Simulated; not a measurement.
# Photoemission of C(111) with Li, part 4 of 4

Wanted: the XPS lines and the band structure of C(111) with Li.

DFT, PBE, plane-wave PAW, scalar-relativistic; PAW set soft_1.

So far, gap on the k-mesh (eV): step 2 (relaxing the atoms) 0.404; step 3 (layer-resolved bands, DOS and potential) 0.404.

### Step 7. Z+1 stand-in on atom 17

System of this step: Li4H4C23N. The cell holds 32 atoms: 4 Li, 23 C, 1 N and 4 H. Cell: a = 5.044 Å, b = 5.044 Å, c = 21.734 Å, α = 90.0°, β = 90.0°, γ = 60.0°. It derives from C. Regions: ad, 4 atoms (4 Li); L1, 4 atoms (4 C); L2, 4 atoms (4 C); L3, 4 atoms (4 C); mid, 4 atoms (1 N and 3 C); rest, 12 atoms (8 C and 4 H). Vacuum lies along c.

The same swap on atom 17.

Contents of input.yaml:

```yaml
crystal:
  lattice:
    - [5.044499777, 0.0, 0.0]
    - [2.5222498885, 4.3686649563, 0.0]
    - [0.0, 0.0, 21.7336689229]
  atoms:
    - { symbol: Li, position: [0.0, 0.0, 0.681311385] }
    - { symbol: Li, position: [0.5, 0.0, 0.681311385] }
    - { symbol: Li, position: [0.0, 0.5, 0.681311385] }
    - { symbol: Li, position: [0.5, 0.5, 0.681311385] }
    - { symbol: C, position: [0.0, 0.0, 0.5838945641] }
    - { symbol: C, position: [0.5, 0.0, 0.5838945641] }
    - { symbol: C, position: [0.0, 0.5, 0.5838945641] }
    - { symbol: C, position: [0.5, 0.5, 0.5838945641] }
    - { symbol: C, position: [0.8333333333, 0.3333333333, 0.5661778101] }
    - { symbol: C, position: [0.3333333333, 0.3333333333, 0.5661778101] }
    - { symbol: C, position: [0.8333333333, 0.8333333333, 0.5661778101] }
    - { symbol: C, position: [0.3333333333, 0.8333333333, 0.5661778101] }
    - { symbol: C, position: [0.8333333333, 0.3333333333, 0.4909588745] }
    - { symbol: C, position: [0.3333333333, 0.3333333333, 0.4909588745] }
    - { symbol: C, position: [0.8333333333, 0.8333333333, 0.4909588745] }
    - { symbol: C, position: [0.3333333333, 0.8333333333, 0.4909588745] }
    - { symbol: "N", position: [0.1666666667, 0.1666666667, 0.4684545827] }
    - { symbol: C, position: [0.6666666667, 0.1666666667, 0.4684545827] }
    - { symbol: C, position: [0.1666666667, 0.6666666667, 0.4684545827] }
    - { symbol: C, position: [0.6666666667, 0.6666666667, 0.4684545827] }
    - { symbol: C, position: [0.1666666667, 0.1666666667, 0.396842895] }
    - { symbol: C, position: [0.6666666667, 0.1666666667, 0.396842895] }
    - { symbol: C, position: [0.1666666667, 0.6666666667, 0.396842895] }
    - { symbol: C, position: [0.6666666667, 0.6666666667, 0.396842895] }
    - { symbol: C, position: [0.0, 0.0, 0.373153747] }
    - { symbol: C, position: [0.5, 0.0, 0.373153747] }
    - { symbol: C, position: [0.0, 0.5, 0.373153747] }
    - { symbol: C, position: [0.5, 0.5, 0.373153747] }
    - { symbol: H, position: [0.0, 0.0, 0.322080916] }
    - { symbol: H, position: [0.5, 0.0, 0.322080916] }
    - { symbol: H, position: [0.0, 0.5, 0.322080916] }
    - { symbol: H, position: [0.5, 0.5, 0.322080916] }
kpoints:
  mp_grid: { grid: [6, 6, 1] }
scf:
  occupations: { method: fermi_dirac, width: 0.02 }
  n_extra_bands: 25
hamiltonian:
  xc: pbe
  pseudopotentials: { kind: paw, paw: { folder: soft_1 } }
output:
  forces: true
  write_potential: true
  volumetric_format: []
efield:
  axis: 3
  dipole_correction: true
```

Launch:

```
dft run input.yaml --threads 4 --pin off --max-ram 11264MiB --backend cpu --events-out ev --progress --plain --runs-dir out
```

Numbers of over 12 decimals in the logs are rounded to 6 here.

Output:

```text
[...]
Crystal: 32 atoms, lattice volume = 478.961 Å³
Basis set: ecut = 420 eV, 9439 PW (Γ), exchange–correlation on 72×72×300 points (8 copies of the dense FFT grid, shifted against one another)
Bands: 82, of which v1, the nominal top of the filled ones, is band 57 counted from 1 (56 counted from 0)
Symmetry: 6 space group operations
[...]
k-point 0: bands = [... 53 lower, 2.0940, 2.3777, 2.3777, 2.4738, 3.7359, 4.3281, 4.3281, 4.3505, ... 21 higher]
  k-point 1: bands = [... 53 lower, 2.1371, 2.3399, 2.3886, 2.6176, 3.8615, 4.1610, 4.4268, 4.4294, ... 21 higher]
  k-point 2: bands = [... 53 lower, 2.0425, 2.3343, 2.3959, 2.8675, 3.6913, 4.2460, 4.6167, 4.6252, ... 21 higher]
  k-point 6: bands = [... 53 lower, 1.9999, 2.1132, 2.4004, 3.4486, 3.4745, 3.5161, 5.4335, 5.5371, ... 21 higher]
[key lines of the parts left out:]
SCF converged after 19 iterations
Free energy (F): -7027.080253 eV
Fermi energy:    2.901326 eV
Dipole field:    D = -0.103001 V/Å  (p = -0.272635 e·Å, saw-weighted, corrected)
Work function:   Φ+ = 4.1155 eV   Φ− = 1.8770 eV
```

Elapsed: 23 s, on 4 threads of Arm Neoverse V1, shared host; peak memory 1.1 GiB.

Numbers from this step:

* free energy: -7027.0803 eV
* energy at zero smearing: -7027.0786 eV
* smearing term TS: 0.003303 eV
* Fermi energy: 2.901 eV

### Step 8. Shifts from the Z+1 runs

An atom with a screened core hole acts like the next element, so the difference of two such total energies is the shift between the two sites; positive is more bound. Shifts count from the last listed atom of each element.

| atom | region | replaced by | shell meant | free energy (eV) | shift (eV) |
| --- | --- | --- | --- | --- | --- |
| C5 | layer 1 | N | 1s | -7029.596 | -2.52 |
| C8 | layer 1 | N | 1s | -7029.596 | -2.52 |
| C9 | layer 2 | N | 1s | -7027.856 | -0.78 |
| C17 | middle | N | 1s | -7027.080 | +0.00 |

The stand-in's nearest image is 5.0 Å away. The method gives no absolute levels and the same shift for every shell of an atom. Sites with equal energies can be equivalent by symmetry.

### Step 9. What came out

| Property | Result |
| --- | --- |
| ionisation potential | 4.14 eV (upper face; lower face 2.79 eV) |
| electron affinity (Kohn–Sham) | 3.74 eV (slab's lowest empty level against the upper vacuum) |
| C core shifts among the listed atoms, from the last listed one | -2.52 to +0.00 eV |

**Reading.** The valence top of C(111) with Li lies 4.14 eV (upper face; lower face 2.79 eV) below the vacuum and the lowest empty level 3.74 eV below the vacuum of the upper face. These regions are too coarse for a count of the upper face's surface states. The upper face's value lies 1.35 eV above that of the hydrogen-covered lower face; the difference is the dipole step of the groups. Core shifts by the Z+1 route: C -2.52 to +0.00 eV. Among the sites run, the most bound C 1s level is that of C17 (middle), bonded to 4 C; the least bound, 2.52 eV shallower, that of C5 (layer 1), tied with C8, bonded to 3 C and 1 Li. That is the order that electronegative neighbours give as a rule, though screening of the hole enters too. At 21.2 eV the valence spectrum has its highest listed peaks within 10.8 eV at 0.1 eV (C 2p), 4.0 eV (C 2p), 5.3 eV (C 2p), 6.1 eV (C 2p) and 7.6 eV (C 2p). At 1486.7 eV the valence spectrum has its highest listed peaks within 22.2 eV at 10.3 eV (C 2s), 11.3 eV (C 2s), 13.8 eV (C 2s), 14.9 eV (C 2s) and 15.9 eV (C 2s). The shell named is the one with most of the intensity, cross sections included, not always the one with most states there. The slab's own atoms span 4.6 Å, so bulk bands appear as a few quantum-well levels, and states of the two faces can mix. The program warns of density or levels in the vacuum in some of these runs, so vacuum levels and energy differences can be a little off. The affinity uses the Kohn–Sham gap, which is too small, so the true affinity is lower and the true ionisation potential usually higher.

[Logs are printed without paths, hosts, clocks, repeated set-up lines and the standing remarks that a program may print on its own settings, such as how far it seeks lower states.]

[Hosts, paths, dates, database ids (printed as entryN), source tags and the programs' standing remarks are cut or masked in the printed files.]

[Maps of the electrostatic potential energy from the program leave out the sawtooth potential of an applied field or a dipole correction, so their vacuum need not be flat; work functions include it.]
